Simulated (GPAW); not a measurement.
# Screening of a field by 1T-PtSSe monolayer, part 2 of 2

Wanted: the out-of-plane polarisability of 1T-PtSSe monolayer.

GPAW 26.7.0; GPAW, PAW setups; layer in a repeated cell with vacuum, relaxation of atoms and in-plane cell (the session's first sound run).

So far, dipole along the normal (e·Å): step 2 (relaxing the atoms) -0.0631; step 3 (the slab's potential) -0.0469; step 4 (In a field) -0.107; step 5 (field on) -0.0769.

## (8) Field on

The input, run.py:

```python
import json
import numpy as np
from ase import Atoms
from gpaw import GPAW, PW
from gpaw.external import ConstantElectricField

slab = Atoms(
    ['Se', 'Pt', 'S'],
    positions=[
        [1.83001, 1.05656, 8.00000],
        [-0.00000, 0.00000, 9.33855],
        [-0.00000, 2.11311, 10.54500]],
    cell=[[3.66002, 0.0, 0.0], [-1.83001, 3.16967, 0.0], [0.0, 0.0, 18.545]],
    pbc=[True, True, False])

slab.calc = GPAW(mode=PW(400), xc='PBE', kpts={'size': (9, 9, 1), 'gamma': True},
                 occupations={'name': 'fermi-dirac', 'width': 0.05}, nbands='160%',
                 convergence={'density': 1e-05}, maxiter=200,
                 poissonsolver={'dipolelayer': 'xy'},
                 external=ConstantElectricField(0.1, [0, 0, 1]),
                 symmetry={'tolerance': 1e-3}, txt='slab.txt')
result = {}
energy = slab.get_potential_energy()
fermi = slab.calc.get_fermi_level()
v = slab.calc.get_electrostatic_potential().mean((0, 1)) - fermi
n = slab.calc.get_pseudo_density().mean((0, 1))
L = slab.cell[2, 2]
z = np.arange(len(v)) * L / len(v)
low, high = slab.positions[:, 2].min(), slab.positions[:, 2].max()
below, above = np.interp([low - 5.8, high + 5.8], z, v)
slopes = [np.interp(x, z, np.gradient(v, z)) for x in (low - 5.8, high + 5.8)]
eps = np.array([[slab.calc.get_eigenvalues(k, s) for k in range(len(slab.calc.get_ibz_k_points()))]
                for s in range(slab.calc.get_number_of_spins())]) - fermi
top, bottom = eps[eps < 0].max(), eps[eps > 0].min()
dipole = slab.get_dipole_moment()[2]
print(f'energy {energy:.4f} eV, Fermi level {fermi:.4f} eV, dipole {dipole:.5f} e A')
print(f'potential 5.8 A off the faces, from the Fermi level: lower {below:.4f} eV, upper {above:.4f} eV')
print(f'slope of the potential there: lower {slopes[0]:.5f}, upper {slopes[1]:.5f} eV/A')
print(f'nearest levels on the mesh: {top:.4f} and {bottom:.4f} eV')
print('magnetic moment', round(slab.get_magnetic_moment(), 3))
result.update(energy=energy, fermi=fermi, dipole=dipole, below=below, above=above, slopes=slopes, edges=[top, bottom],
              z=z.tolist(), v=v.tolist(), n=n.tolist(), positions=slab.positions.tolist(),
              forces=slab.get_forces(apply_constraint=False).tolist(), moments=slab.get_magnetic_moments().tolist())
json.dump(result, open('result.json', 'w'))
```

Started as:

```bash
$ OMP_NUM_THREADS=1 OPENBLAS_NUM_THREADS=1 python run.py
```

Run time: 85 s. Hardware: 1 thread of Arm Neoverse V2, shared host; peak memory 0.28 GiB.

The dipole is now -0.0171 e Å, against -0.047 in the run without a field.

## (9) Field on

run.py, as its differences from that of step 8:

```diff
@@ -19,3 +19,3 @@
                  poissonsolver={'dipolelayer': 'xy'},
-                 external=ConstantElectricField(0.1, [0, 0, 1]),
+                 external=ConstantElectricField(0.2, [0, 0, 1]),
                  symmetry={'tolerance': 1e-3}, txt='slab.txt')
```

It took 85 s on 1 thread; peak memory 0.28 GiB.

Table of electrostatic potential energy of an electron (without an applied field's), less the Fermi level, planar mean by z:

z (Å), electrostatic potential energy of an electron (without an applied field's), less the Fermi level, planar mean (eV) and a bar from the least value:
```
        0        5.2 ##############################
        1        5.3 ##############################
        2        5.3 ##############################
        3        5.3 ##############################
        4        5.3 ##############################
        5        5.3 ##############################
        6        5.2 ##############################
        7        2.9 ###########################
        8      -16.3 
        9      -11.6 #######
       10       -8.5 ###########
       11       -3.7 #################
       12        4.7 #############################
       13        5.1 ##############################
       14        5.1 ##############################
       15        5.1 ##############################
       16        5.1 ##############################
       17        5.1 ##############################
       18        5.1 ##############################
```

The dipole is now 0.0128 e Å, against -0.047 in the run without a field.

## (10) In a field

run.py, as its differences from that of step 9:

```diff
@@ -19,3 +19,3 @@
                  poissonsolver={'dipolelayer': 'xy'},
-                 external=ConstantElectricField(0.2, [0, 0, 1]),
+                 external=ConstantElectricField(0.3, [0, 0, 1]),
                  symmetry={'tolerance': 1e-3}, txt='slab.txt')
```

Run time: 89 s. Hardware: 1 thread; peak memory 0.28 GiB.

The dipole is now 0.0428 e Å, against -0.047 in the run without a field.

## (11) The series

The members are put on one axis.

This step: induced dipole against applied field (GPAW 26.7.0).

Table of dipole along the normal by field:

```csv
field (V/Å),dipole along the normal (e·Å)
-0.200,-0.107
-0.100,-0.0769
-0.050,-0.0619
0.000,-0.0469
0.050,-0.0320
0.100,-0.0171
0.200,0.0128
0.300,0.0428
```

## (12) Summary of results

```json
{
  "work function, upper and lower face (Fermi level placed in the gap by the smearing)": "5.598 and 4.865 eV",
  "ionisation energy from the upper face (highest filled level on the mesh)": "6.36 eV",
  "electron affinity from the upper face (lowest empty Kohn-Sham level on the mesh)": "4.87 eV",
  "dipole along the normal": "-0.0469 e Å",
  "induced dipole per field": "0.299 e Å per V/Å",
  "out-of-plane polarisability per area, α/(ε0 A)": "4.67 Å"
}
```

The field induces 0.299 e Å per V/Å, a polarisable thickness α/(ε0 A) of 4.67 Å beside 2.54 Å between the outermost nuclei. A perfect conductor would give the distance between its two image planes; a dielectric of thickness t gives t(1 - 1/ε). The two faces differ by 0.73 eV, the step that the slab's dipole makes (e p/(ε0 A) gives 0.73 eV), so the dipole layer is needed. The levels nearest the Fermi level on the mesh lie 1.48 eV apart, so the slab is gapped there: the smearing puts the Fermi level inside the gap, and from either face the ionisation energy is the work function plus 0.76 eV. Both are Kohn-Sham levels on the mesh, and semilocal gaps are too small, so the affinity tends to come out too large and the ionisation energy too small. The induced dipole is linear in the field over this range. With elements this heavy, spin-orbit coupling can move band edges by tenths of an eV. The relaxation of atoms and cell ran in a fully periodic cell without the dipole layer, so the atoms of this polar layer felt a small spurious field. The layer's cell and atoms come from the relaxation; spin-orbit coupling and temperature are left out.

[Logs are printed without paths, hosts, clocks, repeated set-up lines and the standing remarks that a program may print on its own settings, such as how far it seeks lower states.]

[Hosts, paths, dates, database ids (printed as entryN), source tags and the programs' standing remarks are cut or masked in the printed files.]
